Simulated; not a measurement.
# Twisted Zr2CO2 MXene bilayer, 38.21° (70 atoms) in motion, part 3 of 3

Wanted: a short trajectory of twisted Zr2CO2 MXene bilayer, 38.21° (70 atoms) with its pair distributions.

Kohn-Sham DFT, RPBE+D4, PAW (set soft_2), plane waves.

The cell: 14 C, 28 Zr and 28 O. Sampling is at Γ alone, for a cell whose shortest periodic width is 8 Å.

So far. Step 3 (Dynamics started at 600 K): Over the second half of 220 fs the temperature averages 326 K with swings of 37 K r.m.s. The conserved energy stays within 0.095 meV/atom, peak to peak. From first frame to last Zr has the largest mean square displacement, 0.050 Å² at the end; the farthest move is 0.36 Å. The mean temperature of 326 K lies well off the 600 K of the input: without a thermostat, part of the starting kinetic energy flows into potential energy (about half from a start near a minimum).

**5. Single point at the last frame**

The last frame is solved once more, with the analyses that the dynamics left out.

File input.yaml:

```yaml
crystal:
  lattice:
    - [8.7574, 0.0, 0.0]
    - [-4.3787, 7.58413, 0.0]
    - [0.0, 0.0, 26.08]
  atoms:
    - { symbol: C, position: [0.99685, 0.98686, 0.35262] }
    - { symbol: Zr, position: [0.19421, 0.22332, 0.40841] }
    - { symbol: Zr, position: [0.25032, 0.02602, 0.29815] }
    - { symbol: O, position: [0.23391, 0.03932, 0.44346] }
    [... 60 atom lines left out ...]
    - { symbol: O, position: [0.63433, 0.27643, 0.55556] }
    - { symbol: C, position: [0.02003, 0.18719, 0.64262] }
    - { symbol: Zr, position: [0.77233, 0.99661, 0.70122] }
    - { symbol: Zr, position: [0.8247, 0.23194, 0.59106] }
    - { symbol: O, position: [0.8332, 0.24684, 0.7375] }
    - { symbol: O, position: [0.77791, 0.99285, 0.55708] }
kpoints:
  mp_grid: { grid: [1, 1, 1] }
hamiltonian:
  xc: rpbe
  dispersion: d4
scf:
  occupations: { method: gaussian, width: 0.025 }
output:
  forces: true
  populations: true
  dos:
    method: { smearing: { sigma: 0.1 } }
    de: 0.1
    projected:
      site_lists:
        C: [C]
        O: [O]
        Zr: [Zr]
        layer_1: [0, 1, 2, 3, 4, 5, 6, 7, 8, 9, 10, 11, 12, 13, 14, 15, 16, 17, 18, 19, 20, 21, 22, 23, 24, 25, 26, 27, 28, 29, 30, 31, 32, 33, 34]
        layer_2: [35, 36, 37, 38, 39, 40, 41, 42, 43, 44, 45, 46, 47, 48, 49, 50, 51, 52, 53, 54, 55, 56, 57, 58, 59, 60, 61, 62, 63, 64, 65, 66, 67, 68, 69]
  eigenvalues: true
  write_density: true
  write_potential: true
  volumetric_format: npy
```

Launch:

```sh
$ dft run input.yaml --threads 4 --pin off --max-ram 8192MiB --backend cpu --events-out ev --progress --plain --runs-dir out
```

Numbers of over 12 decimals in the logs are rounded to 6 here.

Log:

```text
[...]
Crystal: 70 atoms, lattice volume = 1732.162 Å³
Basis set: ecut = 420 eV, 33921 PW (Γ), exchange–correlation on 120×120×360 points (8 copies of the dense FFT grid, shifted against one another)
Bands: 350, of which v1, the nominal top of the filled ones, is band 280 counted from 1 (279 counted from 0)
Symmetry: 1 space group operations
[...]
k-points: 1
[...]
SCF iter   1: F=—  HF=-136915.179653 eV  |F-HF|=—  |Δ(HF+E_count)|=         —  Δρ=4.88e-3  dr2=7.32e-1  ethr=1.77e-3  ⟨swp⟩=8.0  Hψ=1451  notcnv=0  defer=31
[...]
SCF iter  11: F=-136915.068322 eV  HF=-136915.068322 eV  |F-HF|=2.21e-8  |Δ(HF+E_count)|=   5.12e-8  Δρ=1.62e-6  dr2=5.74e-8  ethr=1.79e-11  ⟨swp⟩=22.0  Hψ=3099  notcnv=0
SCF 1 converged in 11 iterations: F = -136915.068322 eV  dr2 = 5.74e-8
[...]
SCF converged after 11 iterations
Free energy (F): -136915.068322 eV
[...]
Internal energy: -136915.068322 eV  (E = F + TS)
E sigma→0 (E₀):  -136915.068322 eV
Fermi energy:    4.787221 eV
[...]
--- Forces (eV/Å), atoms counted from 1 ---
  atom   1  C      0.25843350    -0.26101079     0.35051485
  atom   2  Zr     0.45918556     0.11163516    -0.78990555
  atom   3  Zr     0.19693932     0.98657002     0.57781887
  atom   4  O      0.41317523    -1.09542063     0.43059274
  atom   5  O     -0.70094816     0.36004663     0.51586131
  atom   6  C     -0.70027050    -0.22190052     0.11719966
  atom   7  Zr     0.25464519     0.22473872    -0.35882785
  atom   8  Zr    -0.33552937    -0.81501073     0.73869591
  atom   9  O     -0.39388347     1.02679079     0.11267060
  atom  10  O     -0.13800197     0.39565333     0.24143862
  atom  11  C     -0.31623092    -0.98768590    -0.89370309
  atom  12  Zr     0.39942862     0.23131931    -0.52683860
  atom  13  Zr     0.51496508     1.30909305     0.15644289
  atom  14  O      0.58115172    -0.50150875     0.43446554
[...]
atom  69  O      0.28939221    -0.73743504    -0.59678506
  atom  70  O      0.16121563     0.14129436    -0.44264083
  max |Σ_I F_I| component: 6.84e-5 eV/Å
--- Band table (eV) ---
[...]
--- Löwdin populations: 70 sites ---
  site symbol       q [e]
     0      C      4.8858
     1     Zr     10.8609
     2     Zr     10.8047
[...]
69      O      6.6365
  spilling = 0.004077 (of n_electrons = 560.000000)
```

Elapsed: 24 s, on 4 threads of Arm Neoverse V2, shared host; peak memory 2 GiB.

Read from the output:

```
free energy                                      : -136915.0683 eV
free energy per atom                             : -1955.9295 eV/atom
SCF cycles                                       : 11
r.m.s. force component                           : 0.5817 eV/Å
longest force                                    : 2.195 eV/Å
Fermi energy                                     : 4.787 eV
gap (highest filled to lowest empty level) : 1.28 eV
potential in mid-vacuum, over the Fermi level    : 4.568 eV
potential 4.5 Å over the upper face              : 4.549 eV
potential 4.5 Å under the lower face             : 4.588 eV
spilling of the projection                       : 0.004077
```

Length of the force by element:

```tsv
element	coordination	atoms	mean length of the force (eV/Å)	spread	least	most
C	all	14	0.829	0.306	0.278	1.37
O	all	28	0.777	0.306	0.288	1.30
Zr	all	28	1.10	0.494	0.408	2.19
```

Löwdin charges by element (they lack the spilled electrons, 0.033 e an atom on average):

```tsv
element	coordination	atoms	mean charge (e)	spread	least	most
C	all	14	-0.900	0.0093	-0.913	-0.884
O	all	28	-0.642	0.0161	-0.667	-0.602
Zr	all	28	1.17	0.0277	1.11	1.23
```

By region:

```tsv
region	atoms	mean length of the force (eV/Å)
layer 1	35	0.986
layer 2	35	0.846
```

Density of states as counts of states in windows of 0.5 eV (from the Fermi level), total and the larger projections:

```tsv
from (eV)	to (eV)	total	layer 2	layer 1	Zr d	O p	C p
-10	-9.5	13.8	6.0	7.7	3.3	0.2	0.1
-9.5	-6.5	0.0	0.0	0.0	0.0	0.0	0.0
-6.5	-6	2.5	1.6	0.9	0.7	1.4	0.2
-6	-5.5	46.7	24.2	22.3	12.2	29.0	2.4
-5.5	-5	39.4	19.5	19.7	9.7	26.6	1.5
-5	-4.5	49.8	24.9	24.6	9.2	34.3	3.4
-4.5	-4	29.6	13.3	16.0	4.0	22.6	1.3
-4	-3.5	0.1	0.0	0.0	0.0	0.1	0.0
-3.5	-3	19.7	10.4	9.1	5.8	6.0	7.0
-3	-2.5	10.1	5.2	4.8	3.0	2.3	4.3
-2.5	-2	39.9	19.8	19.4	10.3	8.4	19.2
-2	-1.5	6.2	2.0	4.1	0.9	1.7	3.0
-1.5	-1	0.0	0.0	0.0	0.0	0.0	0.0
-1	-0.5	8.0	3.9	3.9	1.3	1.7	4.8
-0.5	0	0.0	0.0	0.0	0.0	0.0	0.0
0	0.5	0.1	0.1	0.0	0.0	0.0	0.0
0.5	1	19.5	10.4	8.7	14.3	3.0	1.6
1	1.5	14.3	6.7	7.2	11.6	1.6	0.6
1.5	2	2.4	0.5	1.7	1.7	0.4	0.1
2	2.5	36.2	19.6	16.1	29.7	2.8	2.4
2.5	3	26.3	12.5	13.4	20.9	2.1	2.0
```

Between -26 and -10 eV lie 70 more states.

The stored curve holds about 336 of the 560 electrons; the rest, give or take the few that broadening carries across the Fermi level, lie in deeper levels below its range.

The levels nearest the highest filled one (over half full), pooled over k-points and spins:

```tsv
level less the highest filled one (eV)	occupation
-1.25	2
-1.04	2
-0.113	2
-0.0669	2
-0.0629	2
0	2
1.28	0
1.36	0
1.39	0
1.39	0
1.43	0
1.45	0
```

Planar average of the electrostatic potential energy along the normal, with the Fermi level as zero, after a running mean with a triangular window 4 Å wide at its base:

```tsv
height (Å)	potential energy (eV)
0.0	4.57
0.7	4.58
1.4	4.58
2.2	4.59
2.9	4.59
3.8	4.58
4.5	4.40
5.2	3.13
5.9	-0.22
6.7	-5.26
7.4	-9.39
8.1	-10.56
8.8	-9.72
9.6	-9.69
10.4	-10.67
11.2	-9.37
11.9	-5.23
12.6	-1.12
13.3	-0.68
14.1	-4.32
14.8	-8.74
15.5	-10.72
16.4	-9.88
17.1	-9.75
17.8	-10.55
18.5	-10.00
19.3	-6.29
20.0	-1.19
20.7	2.60
21.4	4.21
22.2	4.51
23.0	4.54
23.8	4.55
24.5	4.56
25.2	4.56
25.9	4.57
```

Electrostatic potential energy in the ca plane at fractional y = 0.450, with atoms of Zr and O and C within 0.2 Å of it. With pseudopotentials it is smooth inside the atoms' cores, unlike the true potential.

Ten even steps from '0' (-43 eV) to '9' (9 eV), each cell a mean:
```
99999999999999998437888998620157999999999999
99999999999999998547888998631257899999999997
99999999999999999888889998764568999999999985
99999999999999999988888888887788999999999985
99999999999999999887678888988899999999988887
99999999999999999876668889988899999999876678
99999999999999999887678899877889999999852126
99999999999999999877788998643578999998730004
99999999999999998447889987300168999998740005
99999999999999998326899987200058999999863236
99999999999999999657889987400168999999886678
99999999999999999876678898644578999999988889
99999999999999999852125899877778999999999999
99999999999999998720003789998523899999888889
99999999999999998610002789998200699999876678
99999999999999998730004799998412799998742257
99999999999999999864347899998867999998620047
99999999999999999987788888988899999998630147
99999999999999999998898425898899999998764468
99999999999999999999997102899999999999887788
99999999999999999998887314899999999996468899
99999999999999999988888768888889999982027999
99999999999999999988778899877788999982027999
99999999999999999777778898753468999996468999
```
Columns run along c (16.0 Å, from fractional 0.02 to 0.64 of the cell; values clipped at the 3rd and 97th percentile), rows up along a (8.8 Å). Atoms in or near the plane, at fractional coordinates: Zr at (0.30, 0.40), O at (0.44, 0.38), O at (0.55, 0.06).

Valence density in the ca plane at fractional y = 0.450, with atoms of Zr and O and C within 0.2 Å of it. It is the smooth field of the valence electrons, not physical close to the nuclei.

Values in e/Å³, 13 rows by 16 columns, each cell a mean:
```
1.3 1.2 0.1 0.1 0.3 0.2 0.6 0.6 0.3 0.1 0.0 0.0 0.0 0.0 0.0 0.0
0.6 0.4 0.0 0.0 0.1 0.2 1.3 1.0 0.1 0.0 0.0 0.0 0.0 0.0 0.0 0.0
0.2 0.2 0.1 0.0 0.1 0.3 0.8 0.6 0.2 0.1 0.0 0.0 0.0 0.0 0.0 0.0
0.4 0.4 0.1 0.0 0.3 1.8 0.6 0.2 0.3 0.5 0.0 0.0 0.0 0.0 0.0 0.0
2.0 1.1 0.1 0.0 0.4 3.1 0.8 0.1 0.5 1.0 0.1 0.0 0.0 0.0 0.0 0.0
2.6 1.3 0.0 0.0 0.2 0.8 0.4 0.2 0.2 0.3 0.0 0.0 0.0 0.0 0.0 0.0
0.5 0.7 0.2 0.1 0.4 0.2 0.3 0.3 0.3 0.1 0.0 0.0 0.0 0.0 0.0 0.0
0.3 3.7 1.0 0.1 0.5 0.3 0.2 0.3 0.5 0.2 0.0 0.0 0.0 0.0 0.0 0.0
0.3 3.1 0.9 0.0 0.5 1.6 0.2 0.1 0.7 1.4 0.1 0.0 0.0 0.0 0.0 0.0
0.2 0.3 0.1 0.0 0.5 1.9 0.3 0.2 0.8 1.9 0.1 0.0 0.0 0.0 0.0 0.0
0.4 0.1 0.0 0.1 0.5 0.4 0.2 0.4 1.0 0.4 0.0 0.0 0.0 0.0 0.0 0.0
0.3 0.1 0.0 0.4 3.7 0.6 0.1 1.6 3.3 0.3 0.0 0.0 0.0 0.0 0.0 0.0
0.6 0.5 0.1 0.3 3.1 0.5 0.2 1.3 2.7 0.2 0.0 0.0 0.0 0.0 0.0 0.0
```
Columns run along c (16.0 Å, from fractional 0.39 to 1.00 of the cell), rows up along a (8.8 Å). Atoms in or near the plane, at fractional coordinates: O at (0.44, 0.38), Zr at (0.70, 0.07), O at (0.55, 0.06), C at (0.64, 0.88).

Mean Löwdin charges: C -0.90, O -0.64, Zr +1.17 e (they miss 0.41 % of the electrons, so they add up to more than the cell's charge). The largest share in the top eV of filled states is C p (61 % of the projected weight), and in the lowest eV of empty states Zr d (79 % of the projected weight). The potential stands 5.19 eV above the highest filled level over the upper face and 5.23 eV under the lower one, a reading of the ionisation potential at this level on the run's k-points, but a rough one: there is no dipole correction, and the values are taken inside the vacuum, not at the faces.

Local excerpt of 16 atoms (numbers count through the whole input) about Zr18, which bears the longest force; x, y, z are measured from there.

```tsv
atom	x	y	z	distance (Å)	bonds	Löwdin charge (e)	Fx	Fy	Fz (eV/Å)
Zr18	0.00	0.00	0.00	0.00	6	1.19	-1.43	-0.72	1.50
O30	1.74	0.47	-0.88	2.01	3	-0.60	0.46	-0.96	-0.33
O15	-0.76	-1.68	-0.91	2.06	3	-0.65	-0.05	-1.05	0.11
O20	-1.35	1.43	-0.86	2.15	3	-0.64	0.00	0.16	-0.29
C31	0.43	1.79	1.49	2.37	6	-0.91	0.44	0.48	0.12
C26	1.06	-1.45	1.54	2.37	6	-0.91	0.46	0.46	-0.78
C16	-2.10	-0.47	1.48	2.61	6	-0.90	0.17	1.19	-0.38
Zr33	2.41	2.08	0.19	3.19	6	1.11	0.24	1.13	-0.01
Zr28	3.07	-1.06	0.04	3.25	6	1.17	0.02	-0.85	0.47
Zr8	-3.17	1.07	0.01	3.34	6	1.20	-0.34	-0.82	0.74
Zr23	-0.73	3.29	-0.02	3.37	6	1.20	0.22	-0.15	0.45
Zr13	0.51	-3.36	0.06	3.40	6	1.15	0.51	1.31	0.16
Zr3	-2.56	-2.24	-0.01	3.40	6	1.20	0.20	0.99	0.58
Zr17	-1.41	1.42	2.86	3.49	6	1.16	-0.21	-0.65	-0.97
Zr27	1.73	0.32	3.03	3.50	6	1.22	-0.73	-0.52	-1.25
Zr12	-0.84	-1.82	2.87	3.50	6	1.16	0.40	0.23	-0.53
```

The column of bonds counts only the pairs O-Zr within 2.82 Å, Zr-C within 2.81 Å; other neighbours, such as metal atoms beside each other in a compound, aren't counted, and periodic images can show an atom twice.

**6. Summary of results**

```
mean temperature, second half                                : 326.1 K
temperature swing, second half                               : 36.94 K
slope of the conserved energy against time, by least squares : 0.0181 meV/atom/ps
free energy per atom                                         : -1955.9295 eV/atom
r.m.s. force component                                       : 0.5817 eV/Å
gap (highest filled to lowest empty level)             : 1.28 eV
potential in mid-vacuum, over the Fermi level                : 4.568 eV
wall time of the 3 DFT runs                                  : 28 min
```

In words: Over the second half of 220 fs the temperature averages 326 K with swings of 37 K r.m.s. The conserved energy stays within 0.095 meV/atom, peak to peak. The mean temperature of 326 K lies well off the 600 K of the input: without a thermostat, part of the starting kinetic energy flows into potential energy (about half from a start near a minimum). The run spans 0.22 ps, too short for its means to be equilibrium values. Counting bonds as in the table, all C atoms have 6, all O atoms have 3 and all Zr atoms have 6 bonded neighbours. Between filled and empty levels lie 1.28 eV at Γ alone; the mesh holds the band edges only if they fold onto it, so the gap at this level can be narrower or closed, while semilocal functionals tend to narrow gaps against experiment. The potential stands 5.19 eV above the highest filled level over the upper face and 5.23 eV under the lower one, a reading of the ionisation potential at this level on the run's k-points, but a rough one: there is no dipole correction, and the values are taken inside the vacuum, not at the faces.

[Logs are printed without paths, hosts, clocks, repeated set-up lines and the standing remarks that a program may print on its own settings, such as how far it seeks lower states.]

[Hosts, paths, dates, database ids (printed as entryN), source tags and the programs' standing remarks are cut or masked in the printed files.]
